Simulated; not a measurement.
# (AlP)3(BeTe)1 [001] superlattice, started as zinc blende: from the cell to its phonons

How does (AlP)3(BeTe)1 [001] superlattice, started as zinc blende vibrate, and is this structure a minimum?

Calculated with an electronic-structure code; DFT LDA, scalar-relativistic, plane waves, PAW.

The structure was built from a prototype and need not be the compound's stable phase.

## Step 1: Starting point

It takes space group Pmm2 (No. 25, orthorhombic). The conventional cell has a = 3.891 Å, b = 3.891 Å, c = 11.005 Å, α = 90.00°, β = 90.00°, γ = 90.00°. Nearest to Al lie 2 Te at 2.38 Å and 2 P at 2.38 Å. Al has 4 P at 2.38 Å nearest. Be has 2 P at 2.38 Å and 2 Te at 2.38 Å nearest. P has 4 Al at 2.38 Å nearest. Nearest to P lie 4 Al at 2.38 Å. Farther neighbours and most contacts between anions are not listed.

## Step 2: Rough relaxation

A rough relaxation comes first, because large forces or stress need no tight tolerances yet.

input.yaml reads:

```yaml
crystal:
  lattice:
    - [2.75125, 2.75125, 0.0]
    - [-2.75125, 2.75125, 0.0]
    - [0.0, 0.0, 11.005]
  atoms:
    - { symbol: Al, position: [0.0, 0.0, 0.0] }
    - { symbol: Al, position: [0.5, 0.5, 0.25] }
    - { symbol: Al, position: [0.0, 0.0, 0.5] }
    - { symbol: Be, position: [0.5, 0.5, 0.75] }
    - { symbol: P, position: [0.5, 1.0, 0.125] }
    - { symbol: P, position: [0.0, 0.5, 0.375] }
    - { symbol: P, position: [0.5, 1.0, 0.625] }
    - { symbol: Te, position: [0.0, 0.5, 0.875] }
kpoints:
  mp_grid: { grid: [6, 6, 2] }
hamiltonian:
  xc: lda
scf:
  occupations: { method: gaussian, width: 0.1 }
output:
  forces: true
  stress: true
  eigenvalues: true
relax:
  adjacent_minimum: "off"
  f_tol: 0.05
  max_steps: 80
  cell: { stress_tol: 0.5 }
```

Started as:

```
> dft run input.yaml --threads 8 --pin off --max-ram 14336MiB --backend cpu --events-out ev --progress --plain --runs-dir out
```

Numbers of over 12 decimals in the logs are rounded to 6 here.

The log of the run:

```text
The last accepted step is kept in <dir> (removed where the run ends without a failure and the disk answers)
Engine: dft, x86_64-unknown-linux-gnu
Pseudopotentials: kind: paw
Pseudopotential: Al, paw, valence charge 3, recommended cutoff 420 eV (normal), Al.paw
Pseudopotential: Be, paw, valence charge 2, recommended cutoff 420 eV (normal), Be.paw
[...]
- [-2.720464, 2.720464, 0]
    - [0, 0, 10.987740]
  atoms:
    - { symbol: Al, position: [0, 0, 0.014256] }
    - { symbol: Al, position: [0.5, 0.500000, 0.260878] }
    - { symbol: Al, position: [0, 0, 0.506680] }
    - { symbol: Be, position: [0.5, 0.500000, 0.718973] }
    - { symbol: P, position: [0.5, 1.000000, 0.133653] }
    - { symbol: P, position: [0, 0.5, 0.380162] }
    - { symbol: P, position: [0.5, 1.000000, 0.628673] }
    - { symbol: Te, position: [0, 0.5, 0.856725] }
[key lines of the parts left out:]
SCF converged after 4 iterations
Free energy (F): -10635.839440 eV
Fermi energy:    6.320695 eV
P = ⅓ Tr σ = -0.0280 GPa (-0.280 kbar)
```

Wall time 9.6 s (8 threads of Intel Xeon Platinum 8375C at 2.90GHz (Ice Lake), shared host); peak memory 0.67 GiB.

Relaxation path:

| step | energy less that of the first step (eV) | largest force component (eV/Å) | pressure (GPa) | volume (Å³) |
| --- | --- | --- | --- | --- |
| 1 | 0.0000 | 3.5517 | 0.16 | 166.60 |
| 2 | -0.8908 | 0.9422 | -0.91 | 165.61 |
| 3 | -1.0124 | 0.1308 | 0.08 | 163.21 |
| 4 | -1.0175 | 0.0249 | -0.02 | 163.44 |
| 5* | -1.0168 | 0.0249 | -0.03 | 163.44 |

Relaxation steps marked * repeat the geometry before them on a plane-wave basis chosen anew for their cell, so energy and pressure can jump there.

Forces are held to the 4 operations that the run works with; a distortion that breaks them can't arise in this run.

| conventional cell, symmetrised | before | after | change |
| --- | --- | --- | --- |
| a (Å) | 3.891 | 3.847 | -1.1 % |
| b (Å) | 3.891 | 3.866 | -0.6 % |
| c (Å) | 11.005 | 10.988 | -0.2 % |
| volume (Å³/atom) | 20.83 | 20.43 | -1.9 % |

The atoms that moved most (Å, as changes of fractional coordinates times the final cell):

| atom | dx | dy | dz | length |
| --- | --- | --- | --- | --- |
| Be4 | 0.000 | 0.000 | -0.341 | 0.341 |
| Te8 | 0.000 | 0.000 | -0.201 | 0.201 |
| Al1 | 0.000 | 0.000 | 0.157 | 0.157 |
| Al2 | 0.000 | 0.000 | 0.120 | 0.120 |
| P5 | 0.000 | 0.000 | 0.095 | 0.095 |
| Al3 | 0.000 | 0.000 | 0.073 | 0.073 |
| P6 | 0.000 | 0.000 | 0.057 | 0.057 |
| P7 | 0.000 | 0.000 | 0.040 | 0.040 |

The relaxed structure:

```cif
data_structure
_symmetry_space_group_name_H-M 'P 1'
_symmetry_Int_Tables_number 1
_cell_length_a 3.8663
_cell_length_b 3.8473
_cell_length_c 10.9877
_cell_angle_alpha 90.000
_cell_angle_beta 90.000
_cell_angle_gamma 90.000
_cell_volume 163.44
loop_
_atom_site_label
_atom_site_type_symbol
_atom_site_fract_x
_atom_site_fract_y
_atom_site_fract_z
_atom_site_occupancy
Al1 Al 0.00000 0.00000 0.01426 1
Al2 Al 0.50000 0.50000 0.26088 1
Al3 Al 0.00000 0.00000 0.50668 1
Be4 Be 0.50000 0.50000 0.71897 1
P5 P 0.50000 0.00000 0.13365 1
P6 P 0.00000 0.50000 0.38016 1
P7 P 0.50000 0.00000 0.62867 1
Te8 Te 0.00000 0.50000 0.85672 1
```

This step gave:

```
pressure           : -0.02798 GPa
gap on the k-mesh  : 0.8720 eV
volume per atom    : 20.43 Å³
direct gap on mesh : 1.251 eV
```

In this step the volume went from 20.83 to 20.43 Å³/atom.

## Step 3: Relaxation

Harmonic phonons are second derivatives at a point where the forces vanish, and they are wanted at zero stress, so atoms and cell are relaxed first.

input.yaml reads:

```yaml
crystal:
  lattice:
    - [2.7338677723, 2.7338677723, 0.0]
    - [-2.7204642617, 2.7204642617, 0.0]
    - [0.0, 0.0, 10.9877400376]
  atoms:
    - { symbol: Al, position: [0.0, 0.0, 0.0142564035] }
    - { symbol: Al, position: [0.5, 0.5, 0.2608776225] }
    - { symbol: Al, position: [0.0, 0.0, 0.5066804404] }
    - { symbol: Be, position: [0.5, 0.5, 0.7189732734] }
    - { symbol: P, position: [0.5, 1.0, 0.1336526712] }
    - { symbol: P, position: [0.0, 0.5, 0.380161946] }
    - { symbol: P, position: [0.5, 1.0, 0.6286730187] }
    - { symbol: Te, position: [0.0, 0.5, 0.8567246242] }
kpoints:
  mp_grid: { grid: [6, 6, 2] }
hamiltonian:
  xc: lda
scf:
  occupations: { method: gaussian, width: 0.02 }
output:
  forces: true
  stress: true
  eigenvalues: true
relax:
  adjacent_minimum: "off"
  f_tol: 0.005
  max_steps: 80
  cell: { stress_tol: 0.05 }
```

The log of the run:

```text
[...]
Crystal: 8 atoms, lattice volume = 163.440 Å³
Basis set: ecut = 420 eV, 3237 PW (Γ)
Bands: 29, of which v1, the nominal top of the filled ones, is band 21 counted from 1 (20 counted from 0)
Symmetry: 4 space group operations
[...]
k-points: 32 of 72
[...]
- [0, 0, 10.984395]
  atoms:
    - { symbol: Al, position: [0, 0, 0.014406] }
    - { symbol: Al, position: [0.500000, 0.500000, 0.260845] }
    - { symbol: Al, position: [0, 0, 0.506676] }
    - { symbol: Be, position: [0.500000, 0.500000, 0.718800] }
    - { symbol: P, position: [0.500000, 1.000000, 0.133794] }
    - { symbol: P, position: [0, 0.500000, 0.380158] }
    - { symbol: P, position: [0.500000, 1.000000, 0.628755] }
    - { symbol: Te, position: [0, 0.500000, 0.856565] }
[key lines of the parts left out:]
SCF converged after 7 iterations
Free energy (F): -10635.839538 eV
Fermi energy:    6.321998 eV
P = ⅓ Tr σ = -0.0054 GPa (-0.054 kbar)
```

It took 14 s on 8 threads; peak memory 0.67 GiB.

Little changed from the start: no atom moved by 0.005 Å and no cell edge by 0.1 %.

A gap read on the k-mesh alone can miss the band edges.

This step gave:

* pressure: -0.005365 GPa
* gap on the k-mesh: 0.8646 eV
* volume per atom: 20.42 Å³
* direct gap on mesh: 1.247 eV

In this step the volume went from 20.43 to 20.42 Å³/atom.

## Step 4: Relaxing to small forces for the phonons

Phonons need a cell at rest on their own settings, so the relaxation is repeated with tight tolerances on forces and stress on the k mesh and occupations of the first response run.

input.yaml reads:

```yaml
crystal:
  lattice:
    - [2.7343357176, 2.7343357176, 0.0]
    - [-2.7198449186, 2.7198449186, 0.0]
    - [0.0, 0.0, 10.9843948731]
  atoms:
    - { symbol: Al, position: [0.0, 0.0, 0.0144062136] }
    - { symbol: Al, position: [0.5, 0.5, 0.2608448622] }
    - { symbol: Al, position: [0.0, 0.0, 0.5066762024] }
    - { symbol: Be, position: [0.5, 0.5, 0.7187998305] }
    - { symbol: P, position: [0.5, 1.0, 0.1337943394] }
    - { symbol: P, position: [0.0, 0.5, 0.3801581733] }
    - { symbol: P, position: [0.5, 1.0, 0.6287553147] }
    - { symbol: Te, position: [0.0, 0.5, 0.8565650638] }
kpoints:
  mp_grid: { grid: [8, 8, 2] }
hamiltonian:
  xc: lda
scf:
  occupations: { method: fixed }
output:
  forces: true
  stress: true
  eigenvalues: true
relax:
  adjacent_minimum: "off"
  f_tol: 0.001
  max_steps: 60
  cell: { stress_tol: 0.01 }
```

The log of the run:

```text
[...]
Crystal: 8 atoms, lattice volume = 163.381 Å³
Basis set: ecut = 420 eV, 3237 PW (Γ)
Bands: 29, of which v1, the nominal top of the filled ones, is band 21 counted from 1 (20 counted from 0)
Symmetry: 4 space group operations
[...]
k-points: 50 of 128
[...]
- [-2.718048, 2.718048, 0]
    - [0, 0, 10.994785]
  atoms:
    - { symbol: Al, position: [0, 0, 0.014364] }
    - { symbol: Al, position: [0.500000, 0.5, 0.260829] }
    - { symbol: Al, position: [0, 0, 0.506685] }
    - { symbol: Be, position: [0.500000, 0.5, 0.718792] }
    - { symbol: P, position: [0.500000, 1.000000, 0.133774] }
    - { symbol: P, position: [0, 0.5, 0.380171] }
    - { symbol: P, position: [0.500000, 1.000000, 0.628792] }
    - { symbol: Te, position: [0, 0.5, 0.856592] }
[key lines of the parts left out:]
SCF converged after 5 iterations
Free energy (F): -10635.851309 eV
Fermi energy:    5.887011 eV
P = ⅓ Tr σ = 0.0000 GPa (0.000 kbar)
```

It took 14 s on 8 threads; peak memory 0.73 GiB.

Little changed from the start: no atom moved by 0.005 Å and no cell edge by 0.1 %.

Numbers from this step:

```
pressure           : 4.70e-5 GPa
gap on the k-mesh  : 0.8668 eV
direct gap on mesh : 1.257 eV
```

The largest force component left is 0.55 meV/Å and the pressure is 0.000 GPa, within the tolerances set. The cell now holds 20.42 Å³/atom.

(Continued in part 2 of 2.)

[Logs are printed without paths, hosts, clocks, repeated set-up lines and the standing remarks that a program may print on its own settings, such as how far it seeks lower states.]

[Hosts, paths, dates, database ids (printed as entryN), source tags and the programs' standing remarks are cut or masked in the printed files.]
